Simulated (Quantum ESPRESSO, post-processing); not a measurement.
# CsBr (caesium chloride type): gap and tunnelling decay against the lattice constant, part 4 of 4

Aim: the equilibrium lattice constant of CsBr (caesium chloride type), and how gap and tunnelling decay along [001] change around it.

Quantum ESPRESSO 7.5; plane-wave DFT, PBE, GBRV ultrasoft pseudopotentials.

So far. Step 6 (SCF with pw.x, a = 4.315 Å): The run needed 7 iterations to bring the estimated error under 1e-09 Ry.

The structure was built from a prototype and need not be the compound's stable phase.

## Step 10: Ground state, a = 4.574 Å

Input file a4.scf.in:

```
&control
  prefix = 'a4.scf'
  outdir = './out'
  pseudo_dir = './pseudo'
  calculation = 'scf'
  tprnfor = .true.
/
&system
  ibrav = 0
  nat = 2
  ntyp = 2
  ecutwfc = 40
  ecutrho = 200
  occupations = 'fixed'
  nbnd = 12
/
&electrons
  conv_thr = 1e-09
  mixing_beta = 0.6
  electron_maxstep = 120
/
ATOMIC_SPECIES
  Cs  132.9055  cs_pbe_v1.uspp.F.UPF
  Br  79.9040  br_pbe_v1.4.uspp.F.UPF
CELL_PARAMETERS angstrom
  4.57400000000000 0.00000000000000 0.00000000000000
  0.00000000000000 4.57400000000000 0.00000000000000
  0.00000000000000 0.00000000000000 4.57400000000000
ATOMIC_POSITIONS crystal
  Cs  0.000000000000 0.000000000000 0.000000000000
  Br  0.500000000000 0.500000000000 0.500000000000
K_POINTS automatic
  6 6 6 0 0 0
```

Launch:

```sh
> OMP_NUM_THREADS=1 mpirun -n 2 pw.x -nk 2 -in a4.scf.in > a4.scf.out
```

Output:

```text
[banner, memory and clock lines left out]
Program PWSCF v.7.5 starts
[...]
Message from routine setup:
[...]
number of electrons       =        16.00
     number of Kohn-Sham states=           12
     kinetic-energy cutoff     =      40.0000  Ry
     charge density cutoff     =     200.0000  Ry
[...]
number of k points=    20
[...]
Dense  grid:    31031 G-vectors     FFT dimensions: (  40,  40,  40)
[...]
Starting wfcs are   17 randomized atomic wfcs
[...]
estimated scf accuracy    <       0.06579924 Ry
[...]
estimated scf accuracy    <       0.00881665 Ry
[...]
estimated scf accuracy    <       0.00054676 Ry
[...]
estimated scf accuracy    <       0.00000645 Ry
[...]
estimated scf accuracy    <       0.00000045 Ry
[...]
estimated scf accuracy    <          1.8E-09 Ry
[...]
highest occupied, lowest unoccupied level (ev):     1.6844    5.5339
!    total energy              =    -110.16934636 Ry
     estimated scf accuracy    <          2.2E-10 Ry
[...]
one-electron contribution =     -10.08079642 Ry
     hartree contribution      =      10.69188525 Ry
     xc contribution           =     -56.41741421 Ry
     ewald contribution        =     -54.36302099 Ry
     convergence has been achieved in   7 iterations
[...]
Total force =     0.000000     Total SCF correction =     0.000000
[...]
```

Wall time 8.7 s (2 MPI ranks of Intel Xeon Platinum 8259CL at 2.50GHz (Skylake/Cascade Lake), shared host); peak memory 0.24 GiB; 17 s of CPU time.

Read from the output:

- free energy: -1498.9303 eV
- valence top, on the run's zero: 1.684 eV
- conduction bottom, on the run's zero: 5.534 eV
- gap by band count: 3.850 eV

## Step 11: Complex band structure, a = 4.574 Å

Input file a4.cbs.in:

```
&inputcond
  outdir = './out'
  prefixl = 'a4.scf'
  band_file = 'a4.cbs'
  ikind = 0
  ewind = 4.0
  epsproj = 1e-05
  nz1 = 7
  energy0 = 6.5
  denergy = -0.25
/
3
  0.00000000 0.00000000 1.00000000
  0.50000000 0.00000000 1.00000000
  0.50000000 0.50000000 1.00000000
31
```

Launch:

```sh
> OMP_NUM_THREADS=1 mpirun -n 2 pwcond.x -in a4.cbs.in > a4.cbs.out
```

Output:

```text
[banner, memory and clock lines left out]
Program PWCOND v.7.5 starts
[citation notice left out]

[...]
./out/a4.scf.save/

     IMPORTANT: XC functional enforced from input :
     Exchange-correlation= PBE
                           (   1   4   3   4   0   0   0)
     Any further DFT definition will be discarded
     Please, verify this is what you really want

     Check: negative core charge=   -0.000001
     Reading collected, re-writing distributed wavefunctions

===== INPUT FILE containing the left lead =====

     GEOMETRY:

[...]
---  ie =         30  ik =          3
 Nchannels of the left tip =            3
 Right moving states:
   k1(2pi/a)   k2(2pi/a)   E-Ef (eV)
  -0.3526476  -0.0000000  -0.7500000
  -0.3527047  -0.0000000  -0.7500000
  -0.4058309  -0.0000000  -0.7500000
 Left moving states:
   k1(2pi/a)   k2(2pi/a)   E-Ef (eV)
   0.3526476  -0.0000000  -0.7500000
   0.3527047  -0.0000000  -0.7500000
   0.4058309  -0.0000000  -0.7500000

---  E-Ef =   -1.0000000  k =    0.5000000   0.5000000
---  ie =         31  ik =          3
 Nchannels of the left tip =            0
 Right moving states:
   k1(2pi/a)   k2(2pi/a)   E-Ef (eV)
 Left moving states:
   k1(2pi/a)   k2(2pi/a)   E-Ef (eV)

[...]
```

Run time: 2 min. Hardware: 2 MPI ranks; peak memory 0.17 GiB.

This step gave:

```
peak of the smallest κ at the zone centre : 0.322 Å⁻¹
peak of the smallest κ at (1/2, 0)        : 0.519 Å⁻¹
peak of the smallest κ at (1/2, 1/2)      : 0.384 Å⁻¹
```

K across = (0, 0) in the cell's reciprocal vectors; values within 0.0025 1/Å of each other count once, columns are sorted by size at each energy, a dash where no further value was kept. Table of Im kz of the slowest decaying states by energy, zero at the highest filled level of the SCF mesh:

```csv
energy (eV),decay 1 (Å⁻¹),decay 2 (Å⁻¹),decay 3 (Å⁻¹)
-1.00,0.066,0.65,0.756
-0.75,0.642,0.697,1.23
-0.50,0.606,0.634,1.19
-0.25,0.416,0.624,1.15
0.00,0.083,0.302,0.614
0.25,0.195,0.603,0.653
0.50,0.248,0.591,0.883
0.75,0.281,0.579,0.907
1.00,0.301,0.565,0.92
1.25,0.314,0.551,0.926
1.50,0.321,0.536,0.929
1.75,0.322,0.52,0.928
2.00,0.318,0.503,0.924
2.25,0.31,0.486,0.919
2.50,0.296,0.467,0.879
2.75,0.277,0.447,0.837
3.00,0.252,0.425,0.792
3.25,0.219,0.402,0.744
3.50,0.172,0.376,0.693
3.75,0.094,0.348,0.637
4.00,0.316,0.574,0.84
4.25,0.278,0.502,0.824
4.50,0.232,0.416,0.806
4.75,0.169,0.303,0.788
5.00,0.043,0.078,0.768
5.25,0.747,1.04,1.06
5.50,0.724,1.01,1.02
5.75,0.7,0.979,2.05
6.00,0.156,0.674,0.938
6.25,0.209,0.646,0.895
6.50,0.058,0.233,0.615
```

## Step 12: The series side by side

Energy, gap and decay by lattice constant:

```csv
a (Å),energy over the lowest (eV a cell),gap on the mesh (eV),slowest κ at mid-gap (1/Å),at k across,peak of κ at the zone centre (1/Å)
4.056,0.222,4.63,0.311,the zone centre,0.311
4.186,0.068,4.81,0.313,the zone centre,0.314
4.315,0.003,4.45,0.315,the zone centre,0.316
4.445,0.000,4.12,0.317,the zone centre,0.319
4.574,0.040,3.85,0.319,the zone centre,0.322
```

## Step 13: The arithmetic

Through 10 Å of barrier T ∝ exp(−2κd) is exp(−20 × 0.311) = 0.002 at a = 4.056 Å and exp(−20 × 0.319) = 0.0017 at 4.574 Å, interfaces aside.

## Step 14: Summary of results

```json
{"lattice constant of least energy": "4.386 Å", "at a = 4.056 Å: gap, slowest decay at mid-gap": "4.63 eV, 0.311 1/Å", "at a = 4.186 Å: gap, slowest decay at mid-gap": "4.81 eV, 0.313 1/Å", "at a = 4.315 Å: gap, slowest decay at mid-gap": "4.45 eV, 0.315 1/Å", "at a = 4.445 Å: gap, slowest decay at mid-gap": "4.12 eV, 0.317 1/Å", "at a = 4.574 Å: gap, slowest decay at mid-gap": "3.85 eV, 0.319 1/Å"}
```

In words: At a = 4.445 Å, the point nearest the energy minimum, the gap is 4.12 eV and the slowest state decays with κ = 0.317 1/Å at mid-gap (PBE, GBRV ultrasoft). A third-order Birch-Murnaghan fit puts the least energy at a = 4.386 Å. As the lattice grows from 4.06 to 4.57 Å the gap changes direction (4.63 to 3.85 eV) and the slowest decay at mid-gap rises (0.311 to 0.319 1/Å). Of the three points across the current, the slowest decay belongs to the zone centre throughout. In a two-band model κ at mid-gap is 0.5123 √(m* E_g/4) with m* in electron masses; the values here ask for m* of 0.31 to 0.40, while κ/E_g runs from 0.065 to 0.083 1/(Å eV). κ at mid-gap is interpolated between grid points. Where the gap is indirect this mass is a fitting number, not a band mass. The structure type is imposed. Only three points across the current were solved, and the gap is that of the SCF mesh. A semilocal gap is too small, and so are decay constants deep inside it. Spin-orbit coupling is left out; depending on the atoms that carry the levels of interest, it can split and shift them by tens to hundreds of meV.

[Logs are printed without paths, hosts, clocks, repeated set-up lines and the standing remarks that a program may print on its own settings, such as how far it seeks lower states.]

[Hosts, paths, dates, database ids (printed as entryN), source tags and the programs' standing remarks are cut or masked in the printed files.]

[Maps of the electrostatic potential energy from the unnamed code leave out the sawtooth potential of an applied field or a dipole correction, so their vacuum need not be flat; planar profiles and work functions include it.]
